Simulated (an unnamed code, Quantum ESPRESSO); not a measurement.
# Work function of Rh(110), 7 layers, part 2 of 6

How much energy does it take to lift an electron out of Rh(110), 7 layers, and how far do the settings matter?

Quantum ESPRESSO 7.5; plane-wave DFT, PBE, GBRV ultrasoft pseudopotentials; cross-check by the unnamed code with PAW datasets.

So far. Step 2 (Relaxing the ions): The relaxation lowers the energy by 11 meV an atom. On the free atoms the largest force ends at 0.019 eV/Å.

### 3. Self-consistent run

One self-consistent run gives the Fermi level and the density from which pp.x builds the potential.

scf.in

```
&control
  prefix = 'scf'
  outdir = './out'
  pseudo_dir = './pseudo'
  calculation = 'scf'
  tprnfor = .true.
/
&system
  ibrav = 0
  nat = 7
  ntyp = 1
  ecutwfc = 40
  ecutrho = 200
  occupations = 'smearing'
  smearing = 'mv'
  degauss = 0.02
/
&electrons
  conv_thr = 1e-07
  mixing_beta = 0.4
  electron_maxstep = 120
  mixing_mode = 'local-TF'
/
ATOMIC_SPECIES
  Rh  102.9055  rh_pbe_v1.4.uspp.F.UPF
CELL_PARAMETERS angstrom
  3.80000000000000 0.00000000000000 0.00000000000000
  0.00000000000000 2.68700576850888 0.00000000000000
  0.00000000000000 0.00000000000000 24.06101730552664
ATOMIC_POSITIONS crystal
  Rh  0.000000000000 0.000000000000 0.334748241700
  Rh  0.500000000000 0.500000000000 0.385784027000
  Rh  0.000000000000 0.000000000000 0.444162673300
  Rh  0.500000000000 0.500000000000 0.500000000000
  Rh  0.000000000000 0.000000000000 0.555837326700
  Rh  0.500000000000 0.500000000000 0.614215973000
  Rh  0.000000000000 0.000000000000 0.665251758300
K_POINTS automatic
  8 10 1 0 0 0
```

Run with:

```sh
OMP_NUM_THREADS=1 mpirun -n 8 pw.x -nk 4 -in scf.in > scf.out
```

The program printed:

```text
[banner, memory and clock lines left out]
Program PWSCF v.7.5 starts
[citation notice left out]

[...]
Message from routine setup:
[...]
bravais-lattice index     =            0
     lattice parameter (alat)  =       7.1810  a.u.
     unit-cell volume          =    1657.9170 (a.u.)^3
     number of atoms/cell      =            7
     number of atomic types    =            1
     number of electrons       =       105.00
     number of Kohn-Sham states=           64
     kinetic-energy cutoff     =      40.0000  Ry
     charge density cutoff     =     200.0000  Ry
     scf convergence threshold =      1.0E-07
     mixing beta               =       0.4000
     number of iterations used =            8  local-TF  mixing
     Exchange-correlation=  SLA  PW   PBX  PBC
                           (   1   4   3   4   0   0   0)

[...]
PseudoPot. # 1 for Rh read from file:
     ./pseudo/rh_pbe_v1.4.uspp.F.UPF
     Pseudo is Ultrasoft + core correction, Zval = 15.0
     Generated by new atomic code, or converted to UPF format
     Using radial grid of  969 points,  7 beta functions with:
                l(1) =   0
                l(2) =   0
                l(3) =   1
                l(4) =   1
                l(5) =   2
                l(6) =   2
                l(7) =   2
     Q(r) pseudized with  8 coefficients,  rinner =    1.200   1.200   1.200
                                                       1.200   1.200

     atomic species   valence    mass     pseudopotential
     Rh               15.00   102.90550     Rh( 1.00)

      8 Sym. Ops., with inversion, found

[...]
number of k points=    30  Marzari-Vanderbilt smearing, width (Ry)=  0.0200
[...]
Dense  grid:    79211 G-vectors     FFT dimensions: (  36,  24, 216)

     Smooth grid:    56639 G-vectors     FFT dimensions: (  30,  24, 192)

     Initial potential from superposition of free atoms

     starting charge     101.4993, renormalised to     105.0000

     negative rho (up, down):  4.059E-01 0.000E+00
     Starting wfcs are   84 randomized atomic wfcs

     Self-consistent Calculation

     iteration #  1     ecut=    40.00 Ry     beta= 0.40
     Davidson diagonalization with overlap
     ethr =  1.00E-02,  avg # of iterations =  4.2

     negative rho (up, down):  4.178E-01 0.000E+00

     total energy              =   -1198.34928684 Ry
     estimated scf accuracy    <       4.85470540 Ry

     iteration #  2     ecut=    40.00 Ry     beta= 0.40
[...]
negative rho (up, down):  4.268E-01 0.000E+00

[...]
total energy              =   -1198.07399194 Ry
     estimated scf accuracy    <       1.30315550 Ry

     iteration #  3     ecut=    40.00 Ry     beta= 0.40
[...]
negative rho (up, down):  4.322E-01 0.000E+00

[...]
total energy              =   -1198.14560650 Ry
     estimated scf accuracy    <       0.26641953 Ry

     iteration #  4     ecut=    40.00 Ry     beta= 0.40
[...]
negative rho (up, down):  4.336E-01 0.000E+00

[...]
total energy              =   -1198.17745352 Ry
     estimated scf accuracy    <       0.04636044 Ry

     iteration #  5     ecut=    40.00 Ry     beta= 0.40
[...]
negative rho (up, down):  4.346E-01 0.000E+00

[...]
total energy              =   -1198.17786269 Ry
     estimated scf accuracy    <       0.00432693 Ry

     iteration #  6     ecut=    40.00 Ry     beta= 0.40
[...]
c_bands:  1 eigenvalues not converged
[...]
negative rho (up, down):  4.337E-01 0.000E+00

[...]
total energy              =   -1198.17765842 Ry
     estimated scf accuracy    <       0.00126599 Ry

[...]
iteration # 12     ecut=    40.00 Ry     beta= 0.40
[...]
negative rho (up, down):  4.160E-01 0.000E+00

[...]
total energy              =   -1198.17718171 Ry
     estimated scf accuracy    <       0.00000674 Ry

     iteration # 13     ecut=    40.00 Ry     beta= 0.40
[...]
negative rho (up, down):  4.160E-01 0.000E+00

[...]
total energy              =   -1198.17718229 Ry
     estimated scf accuracy    <       0.00000070 Ry

     iteration # 14     ecut=    40.00 Ry     beta= 0.40
[...]
negative rho (up, down):  4.160E-01 0.000E+00

[...]
total energy              =   -1198.17718245 Ry
     estimated scf accuracy    <       0.00000030 Ry

     iteration # 15     ecut=    40.00 Ry     beta= 0.40
[...]
negative rho (up, down):  4.161E-01 0.000E+00

[...]
End of self-consistent calculation

          k = 0.0000 0.0000 0.0000 (  7079 PWs)   bands (ev):

   -41.4651 -41.3809 -41.3539 -41.2365 -41.2301 -41.1609 -41.0905 -41.0520
   -41.0480 -41.0416 -40.9875 -40.9312 -40.9082 -40.8685 -40.8608 -40.5230
   -40.5229 -40.4949 -40.4948 -40.4814 -40.4732  -1.9634  -0.8243  -0.4747
    -0.0443   0.0567   0.5016   0.7599   0.8856   1.4554   1.7163   1.9189
     2.0735   2.2605   2.3937   2.5741   2.6582   2.6611   3.0367   3.0593
     3.1275   3.1910   3.6825   3.7691   3.9120   4.2871   4.3445   4.3925
     4.5601   4.6494   4.6671   4.8005   5.2506   5.4014   5.6509   5.8148
     5.9036   6.2337   6.3225   6.4746   8.0465   9.8246   9.8440   9.8854

          k = 0.0000 0.1414 0.0000 (  7073 PWs)   bands (ev):

   -41.4469 -41.3667 -41.3585 -41.2411 -41.2215 -41.1663 -41.1267 -41.0679
   -41.0521 -41.0486 -41.0158 -40.9499 -40.9194 -40.8997 -40.8776 -40.5311
   -40.5309 -40.5261 -40.5260 -40.4762 -40.4688  -1.7042  -0.6043  -0.2688
     0.1064   0.2727   0.6442   0.9721   0.9842   1.4406   1.6327   1.7707
     2.0223   2.0491   2.0644   2.2111   2.7074   2.7362   2.8839   2.9656
     3.2468   3.3462   3.7250   3.8906   4.0211   4.2227   4.2864   4.4149
     4.5132   4.6611   4.9040   4.9517   5.1094   5.5046   5.5520   5.6979
     5.8097   6.0757   6.4397   6.4720   8.2143  10.0066  10.0546  11.3301

[...]
the Fermi energy is     5.5141 ev

!    total energy              =   -1198.17718242 Ry
     estimated scf accuracy    <       0.00000002 Ry
     smearing contrib. (-TS)   =      -0.00182764 Ry
     internal energy E=F+TS    =   -1198.17535479 Ry

     The total energy is F=E-TS. E is the sum of the following terms:
     one-electron contribution =  -10913.33729043 Ry
     hartree contribution      =    5491.63258404 Ry
     xc contribution           =    -209.41354411 Ry
     ewald contribution        =    4432.94289571 Ry

     convergence has been achieved in  15 iterations

     negative rho (up, down):  4.161E-01 0.000E+00

     Forces acting on atoms (cartesian axes, Ry/au):

     atom    1 type  1   force =     0.00000000    0.00000000   -0.00071460
     atom    2 type  1   force =     0.00000000    0.00000000   -0.00060173
     atom    3 type  1   force =     0.00000000    0.00000000    0.00116326
     atom    4 type  1   force =     0.00000000    0.00000000    0.00000000
     atom    5 type  1   force =     0.00000000    0.00000000   -0.00116326
     atom    6 type  1   force =     0.00000000    0.00000000    0.00060173
     atom    7 type  1   force =     0.00000000    0.00000000    0.00071460

     Total force =     0.002110     Total SCF correction =     0.000173

[...]
```

The run needed 15 iterations to bring the estimated error under 1e-07 Ry; the largest force on any atom, held or free, is 0.03 eV/Å.

### 4. Potential by pp.x

plot_num = 11 writes the bare and Hartree potential. It leaves out exchange and correlation, which fade slowly, so it flattens close to the surface.

pot.in

```
&inputpp
  prefix = 'scf'
  outdir = './out'
  filplot = 'pot.dat'
  plot_num = 11
/
```

Run with:

```sh
OMP_NUM_THREADS=1 mpirun -n 8 pp.x -in pot.in > pot.out
```

The program printed:

```text
[banner, memory and clock lines left out]
Program POST-PROC v.7.5 starts

          URL

     ./out/scf.save/

     IMPORTANT: XC functional enforced from input :
     Exchange-correlation= PBE
                           (   1   4   3   4   0   0   0)
     Any further DFT definition will be discarded
     Please, verify this is what you really want

     negative rho (up, down):  4.161E-01 0.000E+00

     Calling punch_plot, plot_num =  11
     Writing data to file  pot.dat
     Message from routine chdens:
     namelist plot not found or invalid, exiting
```

Read from the output:

- work function of the upper face: 4.717 eV
- slope of the potential above: 2.09e-4 eV/Å
- upper vacuum line continued to the top atoms, over the Fermi level: 4.716 eV
- work function of the lower face: 4.717 eV
- slope of the potential below: -1.61e-4 eV/Å
- lower vacuum line continued to the bottom atoms, over the Fermi level: 4.716 eV

The potential energy, planar mean oscillates, so the rows of the table below give means over windows of 1.34 Å about each position, cut where the curve ends. Its maxima inside the range that stand out by 2 % of the span (Å: eV): 8.6: -10.4, 10.0: -7.94, 11.4: -8.89, 12.7: -8.89, 14.0: -7.94, 15.5: -10.4. Its minima: 8.1: -10.9, 9.2: -11.4, 10.7: -11.1, 12.0: -11.2, 13.4: -11.1, 14.8: -11.4, 15.9: -10.9.

Electrostatic potential energy of an electron; zero at the Fermi level. The potential energy, planar mean by z; means over each step:

```tsv
z (Å)	potential energy, planar mean (eV)
0.67	4.72
2.01	4.72
3.35	4.72
4.69	4.71
6.03	4.42
7.37	-2.71
8.71	-10.8
10.05	-9.39
11.39	-9.95
12.73	-9.95
14.07	-9.40
15.41	-10.7
16.75	-2.09
18.09	4.46
19.43	4.71
20.77	4.72
22.11	4.72
23.45	4.72
```

Electrostatic potential energy in the ca plane at fractional y = 0.000, with atoms of Rh within 0.2 Å of it. With pseudopotentials it is smooth inside the atoms' cores, unlike the true potential.

Ten even steps from '0' (-54 eV) to '9' (5 eV), each cell a mean:
```
99999973002687300158851004885100479999999999
99999986435898643579974347897534689999999999
99999998878999887899998788999878899999999999
99999999999999999999999999999999999999999999
99999999999989999998899999989999999999999999
99999999999999999999999999999999999999999999
99999999989999988999999899999989999999999999
99999997657899765689986568998656799999999999
99999974113798511368862125886311589999999999
99999962001687300058840003785100379999999999
```
Columns run along c (16.0 Å, from fractional 0.21 to 0.87 of the cell; values clipped at the 3rd and 97th percentile), rows up along a (3.8 Å). Atoms in or near the plane, at fractional coordinates: Rh at (0.33, 0.00), Rh at (0.44, 0.00), Rh at (0.56, 0.00), Rh at (0.67, 0.00).

The vacuum is flat to 0.2 meV/Å, so its level is well defined. Inside the slab the curve depends on the local part of the pseudopotentials; only the vacuum level has a meaning of its own.

### 5. Planar and running averages

A running mean over one period damps the atomic wiggles and leaves the mean of this pseudopotential's potential.

avg.in

```
1
pot.dat
1.0
716
3
2.5388524989
```

Run with:

```sh
OMP_NUM_THREADS=1 average.x < avg.in > avg.out
```

The program printed:

```text
[banner, memory and clock lines left out]
Program AVERAGE v.7.5 starts

          URL

     Reading header from file  pot.dat
     Reading data from file  pot.dat
     Output written to file avg.dat

[...]
```

Read from the output:

```
average.x's running mean inside the slab, on the run's own zero                  : -4.288 eV
mean potential by an exact Fourier window inside the slab, on the run's own zero : -4.293 eV
```

The potential energy (planar mean) oscillates, so the rows of the table below give means over windows of 1.38 Å about each position, cut where the curve ends. Its maxima inside the range that stand out by 2 % of the span (Å: eV): 8.6: -10.4, 10.0: -7.93, 11.3: -8.89, 12.7: -8.89, 14.1: -7.93, 15.5: -10.4. Its minima: 8.1: -10.9, 9.2: -11.4, 10.7: -11.1, 12.0: -11.2, 13.4: -11.1, 14.8: -11.4, 15.9: -10.9.

Electrostatic potential energy of an electron; zero at the Fermi level; window 1.3435 Å. The potential energy by z; means over each step:

```tsv
z (Å)	planar mean (eV)	running mean (eV)
0.69	4.72	4.72
2.07	4.72	4.72
3.45	4.72	4.72
4.83	4.70	4.69
6.21	4.23	3.93
7.59	-5.00	-4.71
8.97	-10.7	-10.4
10.35	-9.48	-9.57
11.73	-9.96	-9.96
13.11	-9.84	-9.79
14.49	-9.74	-9.89
15.87	-9.57	-8.89
17.25	2.24	1.52
18.63	4.65	4.61
20.01	4.71	4.71
21.39	4.72	4.72
22.77	4.72	4.72
```

Where the running mean is not flat inside, average.x's window, rounded to the grid, doesn't match the spacings there.

### 6. Valence density

plot_num = 0 writes the valence density.

rho.in

```
&inputpp
  prefix = 'scf'
  outdir = './out'
  filplot = 'rho.dat'
  plot_num = 0
/
```

Run with:

```sh
OMP_NUM_THREADS=1 mpirun -n 8 pp.x -in rho.in > rho.out
```

The program printed:

```text
[banner, memory and clock lines left out]
Program POST-PROC v.7.5 starts

          URL

     ./out/scf.save/

     IMPORTANT: XC functional enforced from input :
     Exchange-correlation= PBE
                           (   1   4   3   4   0   0   0)
     Any further DFT definition will be discarded
     Please, verify this is what you really want

     negative rho (up, down):  4.161E-01 0.000E+00

     Calling punch_plot, plot_num =   0
     Writing data to file  rho.dat
     Message from routine chdens:
     namelist plot not found or invalid, exiting
```

This step gave:

| Quantity | Value |
| --- | --- |
| electrons by integration | 105.0 e |

The valence density, planar mean oscillates, so the rows of the table below give means over windows of 1 Å about each position, cut where the curve ends. Its maxima inside the range that stand out by 2 % of the span (Å: e/Å³): 8.2: 1.29, 9.0: 1.30, 10.5: 1.27, 10.9: 1.28, 11.8: 1.28, 12.3: 1.28, 13.1: 1.28, 13.6: 1.27, 15.0: 1.30, 15.8: 1.29. Its minima: 8.7: 0.949, 10.0: 0.691, 10.7: 1.22, 11.4: 0.758, 12.0: 1.24, 12.7: 0.758, 13.4: 1.22, 14.0: 0.691, 15.4: 0.949.

Mean over planes. Table of valence density, planar mean by z; means over each step:

z (Å), valence density, planar mean (e/Å³) and a bar:
```
        4       0.00 
        5       0.00 
        6       0.01 
        7       0.17 ####
        8       1.12 #############################
        9       1.17 ##############################
       10       0.97 #########################
       11       1.08 ###########################
       12       1.18 ##############################
       13       1.06 ###########################
       14       0.97 #########################
       15       1.18 ##############################
       16       1.15 #############################
       17       0.20 #####
       18       0.01 
       19       0.00 
       20       0.00
```

Valence density in the ca plane at fractional y = 0.000, with atoms of Rh within 0.2 Å of it. It is the smooth field of the valence electrons, not physical close to the nuclei.

Ten even steps from '0' (0.0 e/Å³) to '9' (7.1 e/Å³), each cell a mean:
```
00000005996100498710029892001889400000000000
00000001442000134200003431000243100000000000
00000000000000000000000000000000000000000000
00000000000000000000000000000000000000000000
00000000000000000000000000000000000000000000
00000000000000000000000000000000000000000000
00000000000000000000000000000000000000000000
00000000121000012100001210000121000000000000
00000003884100279510016971001587200000000000
00000016628201570820029083002917500000000000
```
Columns run along c (16.0 Å, from fractional 0.21 to 0.87 of the cell), rows up along a (3.8 Å). Atoms in or near the plane, at fractional coordinates: Rh at (0.33, 0.00), Rh at (0.44, 0.00), Rh at (0.56, 0.00), Rh at (0.67, 0.00).

The density integrates to 105.000 electrons, as the 105 of the input ask.

(Part 2 of 6 ends here.)

[Logs are printed without paths, hosts, clocks, repeated set-up lines and the standing remarks that a program may print on its own settings, such as how far it seeks lower states.]

[Hosts, paths, dates, database ids (printed as entryN), source tags and the programs' standing remarks are cut or masked in the printed files.]

[Maps of the electrostatic potential energy from the unnamed code leave out the sawtooth potential of an applied field or a dipole correction, so their vacuum need not be flat; planar profiles and work functions include it.]
